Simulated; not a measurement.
# 2H-CrSTe monolayer in a perpendicular field, part 2 of 2

Aim: how the 2H-CrSTe monolayer screens a field along its normal, and what the field does to its bands. A positive field points along +c.

Plane-wave DFT, PBE-D3(BJ), built-in PAW.

So far. Step 2 (Relaxation): The lattice constant a goes from 3.365 to 3.236 Å.

**3. Single point, field 0**

A sawtooth potential applies the field, turning back in the middle of the vacuum. With the dipole correction the typed value is the field outside the slab. The induced dipole is small, so the SCF threshold is tight.

The cell differs from the one that the last finished run ended in (c 37.174 → 21.183 Å).

Input file input.yaml:

```yaml
crystal:
  lattice:
    - [3.2358178826, 0.0, 0.0]
    - [-1.6179089413, 2.8023004884, 0.0]
    - [0.0, 0.0, 21.1827850682]
  atoms:
    - { symbol: Te, position: [0.3333333333, 0.6666666667, 0.4248733097] }
    - { symbol: Cr, position: [0.0, 0.0, 0.510838531] }
    - { symbol: S, position: [0.3333333333, 0.6666666667, 0.5751266903] }
kpoints:
  mp_grid: { grid: [18, 18, 1] }
  band_path:
    path: [[0, 0, 0], [0.5, 0, 0], [0.33333333, 0.33333333, 0], [0, 0, 0]]
    npoints: 16
hamiltonian:
  xc: pbe
  dispersion: d3bj
scf:
  occupations: { method: fermi_dirac, width: 0.02585 }
  convergence: { dr2_threshold: 1.0e-10 }
efield:
  axis: 3
  dipole_correction: true
  ramp_position: 0.97
  ramp_width: 0.06
  amplitude: 0
output:
  dos: { projected: true, e_range: [-6, 5] }
  write_potential: true
  write_density: true
  volumetric_format: npy
  elf: true
```

The run is started by

```console
$ dft run input.yaml --threads 2 --pin off --max-ram 3072MiB --backend cpu --events-out ev --progress --plain --runs-dir out
```

Numbers of over 12 decimals in the logs are rounded to 6 here.

The program printed:

```text
[...]
Crystal: 3 atoms, lattice volume = 192.080 Å³
Basis set: ecut = 420 eV, 3827 PW (Γ)
Bands: 22, of which v1, the nominal top of the filled ones, is band 18 counted from 1 (17 counted from 0)
Symmetry: 6 space group operations
[...]
k-points: 37 of 324 (time reversal used)
[...]
SCF iter   1: F=—  HF=-11261.607534 eV  |F-HF|=—  |Δ(HF+E_count)|=         —  Δρ=3.36e-3  dr2=3.29e-2  ethr=1.77e-3  p=-0.076 e·Å  D=-7.16e-2 V/Å  ΔV_dip=1.52 eV  dr2_dipole=2.00e-3  V_vac-E_F(+/−)=5.48/3.96 eV  ⟨swp⟩=10.5  Hψ=5081  notcnv=0
efield: sawtooth ramp at fractional position 0.9700 (set: `efield.ramp_position`, or a place that a band, a saddle search or an elastic batch's reference lends), width 0.0600; the density the first Hamiltonian is built on has a dipole p = -0.076 e·Å; the dipole correction subtracts the counter field D = -7.16e-2 V/Å, which shifts the + side's vacuum level by +1.52 eV against the − side's; the planar-averaged density in the ramp window peaks in size at 2.8e-5 e/Å³
[...]
SCF iter   2: F=—  HF=-11261.665475 eV  |F-HF|=—  |Δ(HF+E_count)|=   5.79e-2  Δρ=9.78e-3  dr2=7.84e-1  ethr=9.15e-5  p=-0.043 e·Å  D=-4.09e-2 V/Å  ΔV_dip=0.87 eV  dr2_dipole=1.43e-1  V_vac-E_F(+/−)=5.46/4.60 eV  ⟨swp⟩=4.8  Hψ=2384  notcnv=0
[...]
SCF iter  11: F=-11261.605463 eV  HF=-11261.605463 eV  |F-HF|=3.64e-12  |Δ(HF+E_count)|=   1.22e-9  Δρ=1.13e-7  dr2=3.27e-11  ethr=1.00e-12  p=-0.082 e·Å  D=-7.70e-2 V/Å  ΔV_dip=1.63 eV  dr2_dipole=3.46e-13  V_vac-E_F(+/−)=5.59/3.96 eV  ⟨swp⟩=4.1  Hψ=2577  notcnv=0
SCF 1 converged in 11 iterations: F = -11261.605463 eV  dr2 = 3.27e-11
[...]
NSCF: frozen V_eff on 49 k-points
efield: sawtooth ramp at fractional position 0.9700 (kept from the solve that this one continues, or follows in the run), width 0.0600; the density the first Hamiltonian is built on has a dipole p = -0.082 e·Å; the dipole correction subtracts the counter field D = -7.70e-2 V/Å, which shifts the + side's vacuum level by +1.63 eV against the − side's; the planar-averaged density in the ramp window peaks in size at 5.6e-6 e/Å³
WARN: The output density's exchange-correlation potential varies sharply where the density is thin. Do not read a vacuum level from v_tot or v_xc, or from such a field of the output density. On a cell that repeats whose density bears no net charge and no dipole along the vacuum's axis use v_es (v_loc + v_h of the components); under efield.dipole_correction with no amplitude use v_es + v_field, which holds any externa [...]
SCF converged after 11 iterations
Free energy (F): -11261.605463 eV
[...]
Internal energy: -11261.605446 eV  (E = F + TS)
E sigma→0 (E₀):  -11261.605455 eV
Entropy (-TS):   -0.000017 eV (-0.006 meV/atom)
Fermi energy:    0.219454 eV
Dipole field:    D = -0.076991 V/Å  (p = -0.081726 e·Å, saw-weighted, corrected)
Work function:   Φ+ = 5.5919 eV   Φ− = 3.9610 eV
Levels:          The Fermi level and band energies are counted from a zero that moves with the ramp; work functions are not
[...]
--- Band table (eV; the first three rows and the last of 37) ---
  k-point 0: bands = [... 14 lower, -2.3192, -0.8591, -0.8591, 0.0341, 2.3365, 2.3365, 3.4713, 3.7389]
  k-point 1: bands = [... 14 lower, -2.3111, -0.9197, -0.8877, 0.0261, 2.2262, 2.3264, 3.3273, 3.5516]
  k-point 2: bands = [... 14 lower, -2.2937, -1.1175, -0.9583, -0.0207, 1.9842, 2.2726, 2.4789, 3.3872]
  k-point 36: bands = [... 14 lower, -3.6454, -3.4700, -1.7254, -0.4154, 0.3889, 1.2345, 1.5785, 2.9585]
```

The job ended after 26 s (2 threads of Arm Neoverse N1, shared host; peak memory 0.49 GiB).

Numbers from this step:

- dipole along the normal: -0.08173 e·Å
- gap along the path: 0.3548 eV
- smallest direct gap along the path: 0.8043 eV
- step between the vacuum levels: 1.631 eV
- ionisation energy, upper face: 5.777 eV
- electron affinity, upper face: 5.422 eV
- ionisation energy, lower face: 4.146 eV
- gap, the smaller of path and mesh: 0.3548 eV

Running mean over a fixed 2.5 Å (it still follows the layers) of the planar mean; the ramp of the sawtooth is left out. The electron's electrostatic potential energy less the Fermi level by z:

| z (Å) | electron's electrostatic potential energy less the Fermi level (eV) |
| --- | --- |
| 2.94 | 3.96 |
| 3.38 | 3.96 |
| 3.82 | 3.96 |
| 4.12 | 3.96 |
| 4.56 | 3.96 |
| 5.00 | 3.96 |
| 5.44 | 3.94 |
| 5.88 | 3.90 |
| 6.18 | 3.82 |
| 6.62 | 3.49 |
| 7.06 | 2.36 |
| 7.50 | 0.793 |
| 7.94 | -0.207 |
| 8.38 | -1.72 |
| 8.68 | -2.81 |
| 9.12 | -4.22 |
| 9.56 | -5.48 |
| 10.00 | -6.33 |
| 10.44 | -7.35 |
| 10.74 | -7.77 |
| 11.18 | -8.04 |
| 11.62 | -7.67 |
| 12.06 | -5.54 |
| 12.50 | -2.98 |
| 12.80 | -1.44 |
| 13.24 | 0.876 |
| 13.68 | 3.19 |
| 14.12 | 4.86 |
| 14.56 | 5.41 |
| 15.00 | 5.54 |
| 15.30 | 5.57 |
| 15.74 | 5.59 |
| 16.18 | 5.59 |
| 16.62 | 5.59 |
| 17.06 | 5.59 |
| 17.36 | 5.59 |
| 17.80 | 5.59 |
| 18.24 | 5.59 |

The density of states has structure finer than the step of the table below, so its rows give means over 0.25 eV, whole bins alone (the curve runs from -6 to 2.16 eV). Peaks (eV: height): -3.990: 6.84, -2.140: 11.0, -1.920: 8.61, -1.860: 7.72, -0.760: 9.66, 0.480: 8.89, 0.640: 8.54.

The density of states by energy, zero at the Fermi level of the run, which the smearing sets inside the gap; means over each step:

| energy (eV) | density of states (states/eV a cell) |
| --- | --- |
| -5.75 | 1.35 |
| -5.50 | 1.12 |
| -5.25 | 2.52 |
| -5.00 | 3.18 |
| -4.75 | 1.23 |
| -4.50 | 1.56 |
| -4.25 | 1.73 |
| -4.00 | 3.92 |
| -3.75 | 1.76 |
| -3.50 | 1.99 |
| -3.25 | 2.17 |
| -3.00 | 3.11 |
| -2.75 | 2.76 |
| -2.50 | 3.01 |
| -2.25 | 2.42 |
| -2.00 | 4.42 |
| -1.75 | 2.14 |
| -1.50 | 1.60 |
| -1.25 | 2.55 |
| -1.00 | 0.977 |
| -0.75 | 5.14 |
| -0.50 | 1.03 |
| -0.25 | 0.748 |
| 0.00 | 0 |
| 0.25 | 1.16 |
| 0.50 | 5.33 |
| 0.75 | 4.37 |
| 1.00 | 1.76 |
| 1.25 | 1.43 |
| 1.50 | 4.17 |
| 1.75 | 3.09 |
| 2.00 | 2.26 |

Projected DOS per atom over height of the atomic layer and energy from the Fermi level. Layers: Te Cr S from below.

Values in states/eV, 22 rows by 3 columns, each cell a mean:
```
0.33 0.90 0.66
0.48 2.17 1.27
0.31 0.76 0.29
0.56 1.88 0.27
0.75 3.88 0.32
0.03 0.45 0.02
0.01 0.41 0.23
0.35 2.78 0.60
0.19 0.90 0.25
0.56 1.46 0.20
0.84 0.89 0.67
1.46 1.15 1.00
0.50 1.08 0.77
0.54 1.26 1.17
0.49 0.79 0.99
0.64 0.51 0.90
1.17 0.75 1.33
0.54 0.35 0.67
0.39 0.30 0.63
0.81 0.75 1.51
0.59 0.30 0.51
0.81 0.25 0.26
```
Columns: height of the atomic layer (Å) from 9 to 12.2 (not evenly spaced); rows upwards: energy from the Fermi level (eV) from -5.96 to 2.14.

The electronic bands at the labelled points (eV, zero at the Fermi level of the run, which the smearing sets inside the gap):

| point | band 15 | band 16 | band 17 | band 18 | band 19 | band 20 | band 21 | band 22 |
| --- | --- | --- | --- | --- | --- | --- | --- | --- |
| Γ | -2.54 | -1.08 | -1.08 | -0.19 | 2.12 | 2.12 | 3.25 | 3.52 |
| halfway | -2.57 | -2.17 | -1.27 | -0.71 | 0.62 | 1.45 | 1.61 | 2.75 |
| M | -2.89 | -2.14 | -0.98 | -0.97 | 0.52 | 0.61 | 2.09 | 2.65 |
| halfway | -3.35 | -2.98 | -1.97 | -0.65 | 0.36 | 0.87 | 1.57 | 2.39 |
| K | -3.86 | -3.69 | -1.94 | -0.63 | 0.17 | 1.02 | 1.36 | 2.74 |
| halfway | -2.97 | -2.03 | -1.86 | -0.65 | 0.48 | 0.92 | 1.47 | 2.34 |
| Γ | -2.54 | -1.08 | -1.08 | -0.19 | 2.12 | 2.12 | 3.25 | 3.52 |

Electrostatic potential energy in the ca plane at fractional y = 0.667, with atoms of Te and S within 0.2 Å of it. With pseudopotentials it is smooth inside the atoms' cores, unlike the true potential.

Values in eV, 5 rows by 16 columns, each cell a mean:
```
  5   5   5   4   3  -1  -1  -9   0   4   5   5   5   5   5   5
  5   5   5   4   1 -10  -5  -4  -3   1   5   5   5   5   5   5
  5   5   5   4  -5  -3 -10  -1 -21 -15   5   5   5   5   5   5
  5   5   5   4  -7   3  -9  -1 -24 -18   4   5   5   5   5   5
  5   5   5   4  -1 -13  -9  -2 -10  -5   5   5   5   5   5   5
```
Columns run along c (16.0 Å, from fractional 0.17 to 0.92 of the cell; values clipped at the 3rd and 97th percentile), rows up along a (3.2 Å). Atoms in or near the plane, at fractional coordinates: Te at (0.42, 0.33), S at (0.58, 0.33).

Valence density in the ca plane at fractional y = 0.667, with atoms of Te and S within 0.2 Å of it. It is the smooth field of the valence electrons, not physical close to the nuclei.

Ten steps, logarithmic in the rise over the least value, from '0' (0 e/Å³) to '9' (13 e/Å³), each cell a mean:
```
00000000000000000112222233222110000000000000
00000000000000000112222223222110000000000000
00000000000000001123332222233321000000000000
00000000000000001346753222344432100000000000
00000000000000012479974222443443100000000000
00000000000000012479984222443443100000000000
00000000000000001357753222344442100000000000
00000000000000001233432222233321000000000000
```
Columns run along c (16.0 Å, from fractional 0.09 to 0.85 of the cell), rows up along a (3.2 Å). Atoms in or near the plane, at fractional coordinates: Te at (0.42, 0.33), S at (0.58, 0.33).

ELF in the ca plane at fractional y = 0.667, with atoms of Te and S within 0.2 Å of it. It is the smooth field of the valence electrons, not physical close to the nuclei.

Ten even steps from '0' (0.00) to '9' (0.94), each cell a mean:
```
00000000000000001234443111123321000000000000
00000000000000001233442111122210000000000000
00000000000000135655555211367765310000000000
00000000000002578753345423688899752100000000
00000000000014788630024424762499974200000000
00000000000014788630014424751499974200000000
00000000000012578752235423787899863100000000
00000000000000246765555312478876420000000000
```
Columns run along c (16.0 Å, from fractional 0.09 to 0.85 of the cell), rows up along a (3.2 Å). Atoms in or near the plane, at fractional coordinates: Te at (0.42, 0.33), S at (0.58, 0.33).

The gap is 0.35 eV, with the valence edge 5.78 eV and the conduction edge 5.42 eV under the upper vacuum level. Spin-orbit coupling, left out in this run, matters for the bands of elements this heavy.

**4. Atoms held, field 0.1 V/Å**

Changes to input.yaml since step 3:

```diff
@@ -25,5 +25,4 @@
   ramp_width: 0.06
-  amplitude: 0
+  amplitude: 0.1
 output:
-  dos: { projected: true, e_range: [-6, 5] }
   write_potential: true
@@ -31,2 +30 @@
   volumetric_format: npy
-  elf: true
```

The program printed:

```text
[...]
Crystal: 3 atoms, lattice volume = 192.080 Å³
Basis set: ecut = 420 eV, 3827 PW (Γ)
Bands: 22, of which v1, the nominal top of the filled ones, is band 18 counted from 1 (17 counted from 0)
Symmetry: 6 space group operations
[...]
k-points: 37 of 324 (time reversal used)
[...]
--- Band table (eV; the first three rows and the last of 37) ---
  k-point 0: bands = [... 14 lower, -2.3320, -0.8745, -0.8745, 0.0290, 2.3264, 2.3264, 3.2528, 3.7178]
  k-point 1: bands = [... 14 lower, -2.3238, -0.9355, -0.9032, 0.0206, 2.2164, 2.3162, 3.2574, 3.3812]
  k-point 2: bands = [... 14 lower, -2.3062, -1.1344, -0.9741, -0.0272, 1.9747, 2.2620, 2.4568, 3.3665]
  k-point 36: bands = [... 14 lower, -3.6549, -3.4842, -1.7397, -0.4317, 0.3732, 1.2184, 1.5633, 2.9402]
[key lines of the parts left out:]
SCF converged after 14 iterations
Free energy (F): -11261.598699 eV
Fermi energy:    0.208757 eV
Dipole field:    D = -0.050455 V/Å  (p = -0.053558 e·Å, saw-weighted, corrected)
```

Wall time 27 s (2 threads); peak memory 0.48 GiB; 53 s of CPU time.

The dipole is -0.0536 e·Å, 0.0282 e·Å from its value without field, and the gap 0.344 eV.

**5. Atoms held, field -0.1 V/Å**

Changes to input.yaml since step 4:

```diff
@@ -25,3 +25,3 @@
   ramp_width: 0.06
-  amplitude: 0.1
+  amplitude: -0.1
 output:
```

The program printed:

```text
[...]
Crystal: 3 atoms, lattice volume = 192.080 Å³
Basis set: ecut = 420 eV, 3827 PW (Γ)
Bands: 22, of which v1, the nominal top of the filled ones, is band 18 counted from 1 (17 counted from 0)
Symmetry: 6 space group operations
[...]
k-points: 37 of 324 (time reversal used)
[...]
--- Band table (eV; the first three rows and the last of 37) ---
  k-point 0: bands = [... 14 lower, -2.3074, -0.8446, -0.8446, 0.0382, 2.3457, 2.3457, 3.6653, 3.7590]
  k-point 1: bands = [... 14 lower, -2.2994, -0.9050, -0.8732, 0.0305, 2.2350, 2.3357, 3.3561, 3.6537]
  k-point 2: bands = [... 14 lower, -2.2822, -1.1015, -0.9436, -0.0152, 1.9925, 2.2822, 2.4996, 3.4069]
  k-point 36: bands = [... 14 lower, -3.6368, -3.4568, -1.7119, -0.4001, 0.4035, 1.2496, 1.5927, 2.9758]
[key lines of the parts left out:]
SCF converged after 14 iterations
Free energy (F): -11261.615043 eV
Fermi energy:    0.229137 eV
Dipole field:    D = -0.103501 V/Å  (p = -0.109866 e·Å, saw-weighted, corrected)
```

Elapsed: 27 s, on 2 threads; peak memory 0.49 GiB.

The dipole is -0.110 e·Å, -0.0281 e·Å from its value without field, and the gap 0.365 eV.

**6. Response, atoms held**

This step: plane-wave DFT, PBE-D3(BJ), built-in PAW; response to a field along the normal, atoms held.

The dipoles give the slope, and the difference of two potentials shows where the field is screened.

Numbers from this step:

| Quantity | Value |
| --- | --- |
| equivalent conductor thickness p/(ε₀AE) | 5.618 Å |
| distance between the outer atoms | 3.183 Å |

Dipole of the cell against applied field:

| applied field (V/Å) | dipole of the cell (e·Å) |
| --- | --- |
| -0.1000 | -0.110 |
| 0.0000 | -0.0817 |
| 0.1000 | -0.0536 |

Local field over the applied field, running mean. From the potentials at -0.1 and 0.1 V/Å; running mean over 2.5 Å. Local field over applied field against z:

| z (Å) | local field over applied field |
| --- | --- |
| 4.5 | 0.996 |
| 5.0 | 0.990 |
| 5.5 | 0.972 |
| 6.0 | 0.929 |
| 6.5 | 0.839 |
| 7.0 | 0.692 |
| 7.5 | 0.520 |
| 8.0 | 0.347 |
| 8.5 | 0.190 |
| 9.0 | 0.0818 |
| 9.5 | 0.0443 |
| 10.0 | 0.0308 |
| 10.5 | 0.0253 |
| 11.0 | 0.0395 |
| 11.5 | 0.0694 |
| 12.0 | 0.130 |
| 12.5 | 0.255 |
| 13.0 | 0.424 |
| 13.5 | 0.600 |
| 14.0 | 0.766 |
| 14.5 | 0.890 |
| 15.0 | 0.957 |
| 15.5 | 0.984 |
| 16.0 | 0.994 |
| 16.5 | 0.998 |
| 17.0 | 0.999 |

Electrons, planar mean, per unit field. The induced electron density by z:

z (Å), induced electron density (e/Å³ per V/Å) and a bar from the least value:
```
     4.12    0.00001 ###############
     4.41    0.00001 ###############
     4.85    0.00003 ###############
     5.15    0.00006 ###############
     5.59    0.00016 ################
     5.88    0.00028 ################
     6.18    0.00049 #################
     6.62    0.00108 ####################
     6.91    0.00173 ######################
     7.21    0.00258 ##########################
     7.65    0.00354 ##############################
     7.94    0.00310 ############################
     8.38    0.00083 ###################
     8.68    0.00057 ##################
     8.97    0.00071 ##################
     9.41    0.00051 #################
     9.71    0.00014 ################
    10.00   -0.00080 ############
    10.44   -0.00061 #############
    10.74    0.00066 ##################
    11.18    0.00026 ################
    11.47    0.00003 ###############
    11.77   -0.00071 ############
    12.21   -0.00077 ############
    12.50   -0.00114 ##########
    12.80   -0.00272 ####
    13.24   -0.00360 
    13.53   -0.00282 ###
    13.97   -0.00146 #########
    14.27   -0.00086 ############
    14.56   -0.00049 #############
    15.00   -0.00020 ##############
    15.30   -0.00011 ###############
    15.59   -0.00006 ###############
    16.03   -0.00002 ###############
    16.33   -0.00001 ###############
    16.77    0.00000 ###############
    17.06    0.00000 ###############
```

The smaller of the gaps on the path and on the k-mesh, counted as 0 under 0.03 eV. The gap by applied field:

| applied field (V/Å) | gap (eV) |
| --- | --- |
| -0.1000 | 0.365 |
| 0.0000 | 0.355 |
| 0.1000 | 0.344 |

By hand: between -0.1 and 0.1 V/Å the dipole changes by 0.05631 e·Å, a slope of 0.2815 e·Å²/V. A perfect conductor of thickness t has p = ε₀AEt, so t = 180.95 × 0.2815 / 9.068 = 5.62 Å (e/ε₀ = 180.95 V·Å, A in Å²).

The induced dipole is that of a conductor 5.62 Å thick.

**7. Summary of results**

| Property | Result |
| --- | --- |
| gap without field | 0.355 eV |
| ionisation energy, upper face | 5.78 eV |
| electron affinity, upper face | 5.42 eV |
| step between the vacuum levels | 1.63 eV |
| equivalent conductor thickness, atoms held | 5.62 Å |

What this shows: The induced dipole equals that of a perfect conductor 5.62 Å thick, while the outer atoms lie 3.18 Å apart; an out-of-plane ε follows only once a thickness t is chosen, by 1 − 1/ε = 5.62 Å / t. The two faces differ: the vacuum level above lies 1.63 eV higher than the one below. The gap goes from 0.35 eV to 0.37 eV at -0.1 V/Å. Semilocal functionals give gaps that are too small, and excitons are not included. The main runs have no spin polarisation; a magnetic state could lie lower and would change these results. Spin-orbit coupling is left out, which matters for the bands of elements this heavy.

[Logs are printed without paths, hosts, clocks, repeated set-up lines and the standing remarks that a program may print on its own settings, such as how far it seeks lower states.]

[Hosts, paths, dates, database ids (printed as entryN), source tags and the programs' standing remarks are cut or masked in the printed files.]

[Maps of the electrostatic potential energy from the program leave out the sawtooth potential of an applied field or a dipole correction, so their vacuum need not be flat; planar profiles and work functions include it.]

[The density of states shown here was stored with 400 of the rows of the run's finer table, so its peaks can read low, often by over a quarter, or be missed, and its means over a window can be off by a tenth or more.]
